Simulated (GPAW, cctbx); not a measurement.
# By hand: from a DFT structure factor to an extinction distance in CdSnAs2

CdSnAs2, I-42d (no. 122), a = 6.2010 Å, b = 6.2010 Å, c = 12.2061 Å, α = 90.00°, β = 90.00°, γ = 90.00°.

```csv
atom,mult.,x,y,z
Sn1,4,1/2,0,1/4
Cd1,4,0,1/2,1/4
As1,8,0.7472,1/4,1/8
```

The structure was built from the chalcopyrite structure type, with a starting volume within about 10 % of a database entry's, and then relaxed; it need not be the stable form.

A DFT run (GPAW, PBE, 450 eV, 4×4×4 k-points, Fermi–Dirac width 0.1 eV) gives the static X-ray structure factor of 200 as 111.782 e for the conventional cell; superposed free atoms give 112.881 e. **Problem.** Find the Fourier component V of the crystal potential and the two-beam extinction distance at 80 kV in both cases.

**1. Geometry**

The cell volume is Ω = 469.36 Å³ and d(200) = 3.1005 Å, so g = 1/d = 0.3225 Å⁻¹.

**2. The nuclei**

Electrons feel nuclei as well as electrons, so the nuclear charges are summed with the same phases.

Phase sums Σ exp(2πi h·x), turned so that the total is real and positive: Sn +4.000, Cd +4.000, As -7.998. Then F_Z = 50 × (+4.000) + 48 × (+4.000) + 33 × (-7.998) = 128.08 e. The electron term has the same sign for this reflection.

**3. Mott–Bethe**

Poisson's equation, term by term, gives V = (e/4πε₀)(F_Z − F)/(πΩg²), with e/4πε₀ = 14.3996 V Å.

The prefactor is 14.3996 × 3.1005²/(π × 469.36) = 0.09388 V per electron. Free atoms: (128.08 − 112.881) × 0.09388 = 1.427 V. Crystal: (128.08 − 111.782) × 0.09388 = 1.530 V. F changes by -0.97 % and V by +7.2 %: the same 1.10 e is measured against F_Z − F = 15.2 e in place of F = 112.9 e.

**4. Extinction distance**

In the two-beam case ξ = 1/(λU) with U = 2γm₀eV/h², that is ξ = 150.41 V Å²/(γλV).

At 80 kV, λ = 0.04176 Å and γ = 1.1566. Free atoms: ξ = 2182 Å. Crystal: ξ = 2035 Å. The thickness fringes go as sin²(πt/ξ), so the two patterns slip by a quarter of a period when t|1/ξ₁ − 1/ξ₀| = 1/4, at t ≈ 755 nm. Thermal motion, absorption and many-beam coupling, left out here, change a real pattern.

**5. Answer**

V(200) is 1.53 V against 1.43 V, and ξ is 2035 against 2182 Å. Limits: static atoms, two beams.

Wall times of the underlying runs (CdSnAs2), on shared hosts:

| program | run | level | atoms | k-mesh | cutoff | hardware | wall time |
| --- | --- | --- | --- | --- | --- | --- | --- |
| GPAW | relaxation | PBE | 8 | 4×4×4 | 570 eV | 4 MPI ranks of Arm Neoverse V1 | 4.9 min |
| GPAW | SCF and density | PBE | 8 | 4×4×4 | 450 eV | 4 MPI ranks of Arm Neoverse V1 | 37 s |
| cctbx | structure factors | – | – | – | – | 1 thread of Arm Neoverse V1 | 0.3 s |

Each time is that of one step. Some steps read the files of earlier runs, which need not all be listed here.

[Outputs are excerpts: Python notices, other lines and further rows are left out; steps that failed or that the build refused (PBEsol, TPSS) are not shown.]

[Logs are printed without paths, hosts, clocks, repeated set-up lines and the standing remarks that a program may print on its own settings, such as how far it seeks lower states.]
